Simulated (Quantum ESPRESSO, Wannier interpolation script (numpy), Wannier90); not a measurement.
# 1T VSe2 monolayer: anomalous Hall and Nernst conductivities from Wannier functions, part 2 of 3

Wanted: a Wannier model of 1T VSe2 monolayer with spin–orbit coupling, checked against the run, and its Hall response.

Quantum ESPRESSO and Wannier90; PBE with U = 3.2 eV on V, plane waves, spinors with spin–orbit coupling; Wannier interpolation.

So far. Step 3 (Relaxation): Over 7 geometries the lattice constant goes from 3.464 to 3.444 Å and the thickness between the outer atoms from 3.14 to 3.16 Å; the total force ends at 0.12 eV/Å. Step 4 (Self-consistent run): The run ends ferromagnetic, in the typed pattern.

**8. Wannier90**

Level of this step: PBE+U plane-wave DFT on spinors with spin-orbit coupling, PseudoDojo norm-conserving fully relativistic potentials; Wannier functions (Wannier90).

The subspace is chosen for smoothness across the zone with the frozen states kept; with no localisation steps the functions are the projections of the trial orbitals on that subspace.

File w.win:

```
num_wann = 28
num_bands = 94
exclude_bands = 1-28
dis_win_max = 21.55
dis_froz_max = 3.14
dis_num_iter = 100
dis_conv_tol = 1e-7
dis_mix_ratio = 0.8
num_iter = 0
conv_tol = 1e-6
conv_window = 4
num_print_cycles = 50
guiding_centres = true
spinors = true
spn_formatted = true
write_u_matrices = true
begin projections
f=-0.000000,-0.000000,0.500000:s;d
f=0.333333,0.666667,0.597739:s;p
f=0.666667,0.333333,0.402261:s;p
end projections
begin unit_cell_cart
ang
 3.44421500 0.00000000 0.00000000
 -1.72210750 2.98277769 0.00000000
 0.00000000 0.00000000 16.15000000
end unit_cell_cart
begin atoms_frac
V -0.00000000 -0.00000000 0.50000000
Se 0.33333333 0.66666667 0.59773917
Se 0.66666667 0.33333333 0.40226083
end atoms_frac
mp_grid = 5 5 1
begin kpoints
 0.0000000000 0.0000000000 0.0000000000
 0.0000000000 0.2000000000 0.0000000000
 0.0000000000 0.4000000000 0.0000000000
 ... (the rest of the uniform mesh)
end kpoints
```

The run is started by

```bash
$ OMP_NUM_THREADS=1 mpirun -n 4 wannier90.x w > wannier90.out
```

The log of the run:

```text
[excerpt: banners, tables of k-points and intermediate centres left out]
                                    SYSTEM
                                    ------
                              Lattice Vectors (Ang)
                    a_1     3.444215   0.000000   0.000000
                    a_2    -1.722107   2.982778   0.000000
                    a_3     0.000000   0.000000  16.150000
                   Unit Cell Volume:     165.91424  (Ang^3)
                        Reciprocal-Space Vectors (Ang^-1)
                    b_1     1.824272   1.053244  -0.000000
                    b_2     0.000000   2.106488   0.000000
                    b_3     0.000000  -0.000000   0.389052
 *----------------------------------------------------------------------------*
 |   Site       Fractional Coordinate          Cartesian Coordinate (Ang)     |
 +----------------------------------------------------------------------------+
 | v    1   0.00000   0.00000   0.50000   |    0.00000   0.00000   8.07500    |
 | se   1   0.33333   0.66667   0.59774   |   -0.00000   1.98852   9.65349    |
 | se   2   0.66667   0.33333   0.40226   |    1.72211   0.99426   6.49651    |
 *----------------------------------------------------------------------------*
                                ------------
                                K-POINT GRID
                                ------------
             Grid size =  5 x  5 x  1      Total points =   25
 *---------------------------------- MAIN ------------------------------------*
 |  Number of Wannier Functions               :                28             |
 |  Number of Objective Wannier Functions     :                28             |
[... cut ...]
 | Iter  Delta Spread     RMS Gradient      Spread (Ang^2)            |<-- CONV
 +--------------------------------------------------------------------+<-- CONV
 Initial State
      0     0.395E+02     0.0000000000       39.5414168724             <-- CONV
 Final State
  WF centre and spread    1  ( -0.000000,  0.000000,  8.075000 )     2.37243376
  WF centre and spread    2  ( -0.000000,  0.000000,  8.075000 )     2.52793202
  WF centre and spread    3  (  0.000000, -0.000000,  8.075000 )     0.83530058
  WF centre and spread    4  ( -0.000000,  0.000000,  8.075000 )     0.88360876
  WF centre and spread    5  ( -0.000000,  0.000000,  8.075000 )     0.82580896
  WF centre and spread    6  ( -0.000000,  0.000000,  8.075000 )     0.83753597
  WF centre and spread    7  ( -0.000000, -0.000000,  8.075000 )     0.82580820
  WF centre and spread    8  (  0.000000,  0.000000,  8.075000 )     0.83753695
  WF centre and spread    9  (  0.000000,  0.000000,  8.075000 )     0.83161614
  WF centre and spread   10  ( -0.000000,  0.000000,  8.075000 )     0.94961833
  WF centre and spread   11  ( -0.000000, -0.000000,  8.075000 )     0.83161605
  WF centre and spread   12  ( -0.000000,  0.000000,  8.075000 )     0.94961853
  WF centre and spread   13  ( -0.000016,  1.988528,  9.638076 )     1.12394930
  WF centre and spread   14  ( -0.000016,  1.988528,  9.639362 )     1.11755730
  WF centre and spread   15  ( -0.000000,  1.988518,  9.622229 )     1.91029813
  WF centre and spread   16  ( -0.000000,  1.988519,  9.625111 )     1.79113226
  WF centre and spread   17  (  0.000016,  1.989048,  9.599510 )     1.83650088
  WF centre and spread   18  (  0.000016,  2.009048,  9.595366 )     1.70025842
  WF centre and spread   19  ( -0.000000,  1.987984,  9.599510 )     1.83651825
  WF centre and spread   20  ( -0.000000,  1.967265,  9.595365 )     1.70027657
  WF centre and spread   21  (  1.722123,  0.994250,  6.511924 )     1.12394934
  WF centre and spread   22  (  1.722123,  0.994250,  6.510638 )     1.11755731
  WF centre and spread   23  (  1.722108,  0.994259,  6.527771 )     1.91029821
  WF centre and spread   24  (  1.722108,  0.994259,  6.524889 )     1.79113228
  WF centre and spread   25  (  1.722091,  0.993729,  6.550490 )     1.83650098
  WF centre and spread   26  (  1.722091,  0.973730,  6.554634 )     1.70025843
  WF centre and spread   27  (  1.722108,  0.994794,  6.550490 )     1.83651837
  WF centre and spread   28  (  1.722108,  1.015513,  6.554635 )     1.70027662
  Sum of centres and spreads ( 13.776860, 23.862222,226.100000 )    39.54141689
         Spreads (Ang^2)       Omega I      =    29.423642630
        ================       Omega D      =     0.057722320
                               Omega OD     =    10.060051923
    Final Spread (Ang^2)       Omega Total  =    39.541416872
 Writing checkpoint file w.chk... done
 *---------------------------------------------------------------------------*
 |                               PLOTTING                                    |
 *---------------------------------------------------------------------------*
 All done: wannier90 exiting
```

Read from the output:

```yaml
gauge_invariant_spread: 29.42 Å²
diagonal_spread: 0.05772 Å²
off_diagonal_spread: 10.06 Å²
total_spread: 39.54 Å²
```

**9. Check of the interpolation**

Before any sum the model is held against the path.

File w.win:

```
(the same file with)
geninterp = true
```

The run is started by

```bash
$ OMP_NUM_THREADS=1 postw90.x w > geninterp.out
```

The log of the run:

```text
[excerpt: banners, tables of k-points and intermediate centres left out]
                                    SYSTEM
                                    ------
                              Lattice Vectors (Ang)
                    a_1     3.444215   0.000000   0.000000
                    a_2    -1.722107   2.982778   0.000000
                    a_3     0.000000   0.000000  16.150000
                   Unit Cell Volume:     165.91424  (Ang^3)
                        Reciprocal-Space Vectors (Ang^-1)
                    b_1     1.824272   1.053244  -0.000000
                    b_2     0.000000   2.106488   0.000000
                    b_3     0.000000  -0.000000   0.389052
 *----------------------------------------------------------------------------*
 |   Site       Fractional Coordinate          Cartesian Coordinate (Ang)     |
 +----------------------------------------------------------------------------+
 | v    1   0.00000   0.00000   0.50000   |    0.00000   0.00000   8.07500    |
 | se   1   0.33333   0.66667   0.59774   |   -0.00000   1.98852   9.65349    |
 | se   2   0.66667   0.33333   0.40226   |    1.72211   0.99426   6.49651    |
 *----------------------------------------------------------------------------*
 *-------------------------------- POSTW90 -----------------------------------*
 |  Number of Wannier Functions               :                28             |
 |  Number of electrons per state             :                 1             |
 |  Scissor shift applied to conduction bands :             0.000             |
 |  Number of valence bands                   :       not defined             |
 |  Fermi energy (eV)                         :             0.000             |
 |  Output verbosity (1=low, 5=high)          :                 1             |
[... cut ...]
 *----------------------------------------------------------------------------*
 *----------------------------------------------------------------------------*
 *------------------------Generic Band Interpolation--------------------------*
 |  Compute Properties at given k-points      :                 T             |
 |  Calculate band gradients                  :                 F             |
 |  Write data into a single file             :                 T             |
 *----------------------------------------------------------------------------*
 *---------------------------------- K-MESH ----------------------------------*
 +----------------------------------------------------------------------------+
 |                    Distance to Nearest-Neighbour Shells                    |
 |                    ------------------------------------                    |
 |          Shell             Distance (Ang^-1)          Multiplicity         |
 |          -----             -----------------          ------------         |
 +----------------------------------------------------------------------------+
 | The b-vectors are chosen automatically                                     |
 | The following shells are used:                       1,  2                 |
 +----------------------------------------------------------------------------+
 |                        Shell   # Nearest-Neighbours                        |
 |                        -----   --------------------                        |
 |                          1               2                                 |
 |                          2               6                                 |
 +----------------------------------------------------------------------------+
 | Completeness relation is fully satisfied [Eq. (B1), PRB 56, 12847 (1997)]  |
 +----------------------------------------------------------------------------+
 |                  b_k Vectors (Ang^-1) and Weights (Ang^2)                  |
 |                  ----------------------------------------                  |
 |            No.         b_k(x)      b_k(y)      b_k(z)        w_b           |
 |            ---        --------------------------------     --------        |
 +----------------------------------------------------------------------------+
 |                           b_k Directions (Ang^-1)                          |
 |                           -----------------------                          |
 |            No.           x           y           z                         |
 |            ---        --------------------------------                     |
 +----------------------------------------------------------------------------+
 Reading restart information from file w.chk :
 written on   at 01:54:30 ... done
 *---------------------------------------------------------------------------*
 |                      Generic Band Interpolation routines                  |
 *---------------------------------------------------------------------------*
 |                                All done.                                  |
 *---------------------------------------------------------------------------*
 *===========================================================================*
 *===========================================================================*
 All done: postw90 exiting
```

It took 0.56 s on 1 MPI rank.

Wannier model against the run's bands. The electronic bands at the labelled points (eV, zero at the Fermi level; # counts the bands kept):

```tsv
point	#10	#11	#12	#13	#14	#15	#16	#17
Γ	-0.73	0.08	0.88	1.11	1.21	1.44	2.85	2.86
halfway	-0.82	-0.79	-0.60	-0.03	0.43	1.23	2.36	2.52
M	-1.37	-1.12	-0.55	-0.42	-0.20	0.86	2.10	3.23
halfway	-1.72	-1.60	-1.55	-0.55	-0.05	1.02	2.50	2.80
K	-1.95	-1.67	-1.64	-0.70	0.03	1.10	2.65	2.68
halfway	-1.06	-0.83	-0.58	-0.46	0.31	1.08	2.43	2.98
Γ	-0.73	0.08	0.88	1.11	1.21	1.44	2.85	2.86
```

The same for DFT:

```tsv
point	#10	#11	#12	#13	#14	#15	#16	#17
Γ	-0.73	0.08	0.88	1.11	1.21	1.44	2.85	2.86
M	-1.37	-1.13	-0.57	-0.44	-0.19	0.86	2.12	3.17
K	-1.95	-1.67	-1.65	-0.70	0.04	1.11	2.60	2.62
Γ	-0.73	0.08	0.88	1.11	1.21	1.44	2.85	2.86
```

Numbers from this step:

```
miss along the path near the Fermi energy, r.m.s.  : 0.0096 eV
miss along the path near the Fermi energy, largest : 0.0355 eV
```

**10. Hall conductivity by postw90**

postw90 sums the same curvature point by point at zero temperature, here on a coarse mesh as a check of size and sign.

File w.win:

```
(the same file with)
berry = true
berry_task = ahc
berry_kmesh = 55 55 1
fermi_energy_min = -0.8610
fermi_energy_max = 1.1390
fermi_energy_step = 0.1
```

The run is started by

```bash
$ OMP_NUM_THREADS=1 mpirun -n 4 postw90.x w > ahc.out
```

The log of the run:

```text
[excerpt: banners, tables of k-points and intermediate centres left out]
                                    SYSTEM
                                    ------
                              Lattice Vectors (Ang)
                    a_1     3.444215   0.000000   0.000000
                    a_2    -1.722107   2.982778   0.000000
                    a_3     0.000000   0.000000  16.150000
                   Unit Cell Volume:     165.91424  (Ang^3)
                        Reciprocal-Space Vectors (Ang^-1)
                    b_1     1.824272   1.053244  -0.000000
                    b_2     0.000000   2.106488   0.000000
                    b_3     0.000000  -0.000000   0.389052
 *----------------------------------------------------------------------------*
 |   Site       Fractional Coordinate          Cartesian Coordinate (Ang)     |
 +----------------------------------------------------------------------------+
 | v    1   0.00000   0.00000   0.50000   |    0.00000   0.00000   8.07500    |
 | se   1   0.33333   0.66667   0.59774   |   -0.00000   1.98852   9.65349    |
 | se   2   0.66667   0.33333   0.40226   |    1.72211   0.99426   6.49651    |
 *----------------------------------------------------------------------------*
 *-------------------------------- POSTW90 -----------------------------------*
 |  Number of Wannier Functions               :                28             |
 |  Number of electrons per state             :                 1             |
 |  Scissor shift applied to conduction bands :             0.000             |
 |  Number of valence bands                   :       not defined             |
 |  Fermi energy     :      21 steps from   -0.861 to    1.139 eV             |
 |  Output verbosity (1=low, 5=high)          :                 1             |
[... cut ...]
 ==========    -0.0071     0.0021   113.4085
 Fermi energy (ev):    0.1390
  Points triggering refinement:    0( 0.00%)
 AHC (S/cm)       x          y          z
 ==========     0.0557    -0.3886   181.4585
 Fermi energy (ev):    0.2390
  Points triggering refinement:    0( 0.00%)
 AHC (S/cm)       x          y          z
 ==========     0.0452    -0.1624   246.9328
 Fermi energy (ev):    0.3390
  Points triggering refinement:    0( 0.00%)
 AHC (S/cm)       x          y          z
 ==========     0.0676     0.0835   276.3613
 Fermi energy (ev):    0.4390
  Points triggering refinement:    0( 0.00%)
 AHC (S/cm)       x          y          z
 ==========     0.0336     0.2596   311.0393
 Fermi energy (ev):    0.5390
  Points triggering refinement:    0( 0.00%)
 AHC (S/cm)       x          y          z
 ==========     0.0035     0.2291   340.4951
 Fermi energy (ev):    0.6390
  Points triggering refinement:    0( 0.00%)
 AHC (S/cm)       x          y          z
 ==========    -0.0030     0.0426   379.1281
 Fermi energy (ev):    0.7390
  Points triggering refinement:    0( 0.00%)
 AHC (S/cm)       x          y          z
 ==========     0.0675    -0.2746   416.7957
 Fermi energy (ev):    0.8390
  Points triggering refinement:    0( 0.00%)
 AHC (S/cm)       x          y          z
 ==========     0.1133    -0.4077   433.4911
 Fermi energy (ev):    0.9390
  Points triggering refinement:    0( 0.00%)
 AHC (S/cm)       x          y          z
 ==========     0.1356    -0.3747   424.6653
 Fermi energy (ev):    1.0390
  Points triggering refinement:    0( 0.00%)
 AHC (S/cm)       x          y          z
 ==========    -0.0055    -0.2292   340.3078
 Fermi energy (ev):    1.1390
  Points triggering refinement:    0( 0.00%)
 AHC (S/cm)       x          y          z
 ==========    -0.0437    -0.2273   226.9132
 *===========================================================================*
 *===========================================================================*
 All done: postw90 exiting
```

T = 0 K, mesh [55, 55, 1]. Anomalous Hall conductivity, xy against shift of the Fermi energy, zero at the Fermi energy typed for the model:

```tsv
shift of the Fermi energy (eV)	anomalous Hall conductivity, xy (e²/h)
-1.000	-0.524
-0.900	-1.24
-0.800	-0.694
-0.700	0.173
-0.600	0.148
-0.500	0.784
-0.400	-0.254
-0.300	-0.759
-0.200	-0.107
-0.100	0.473
0.000	0.757
0.100	1.03
0.200	1.15
0.300	1.30
0.400	1.42
0.500	1.58
0.600	1.74
0.700	1.81
0.800	1.77
0.900	1.42
1.000	0.946
```

The scan is centred on the Fermi energy typed for the model. At zero temperature and on this coarse mesh it is a rough check: at zero shift it gives 0.757 against 0.717 from the script's dense sum.

(Continued in part 3 of 3.)

[Logs and program files are shortened in this print: banners, set-up blocks, solver, clock and traceback lines can be left out without a mark of their own.]

[Logs are printed without paths, hosts, clocks, repeated set-up lines and the standing remarks that a program may print on its own settings, such as how far it seeks lower states.]

[Hosts, paths, dates, database ids (printed as entryN), source tags and the programs' standing remarks are cut or masked in the printed files.]

[Where a cell is said to come from a database of computed structures, the database is the Materials Project.]

[Lattice constants of own cells that a recipe calls measured were typed without a cited source.]

[This study's Quantum ESPRESSO runs used version 7.5.]
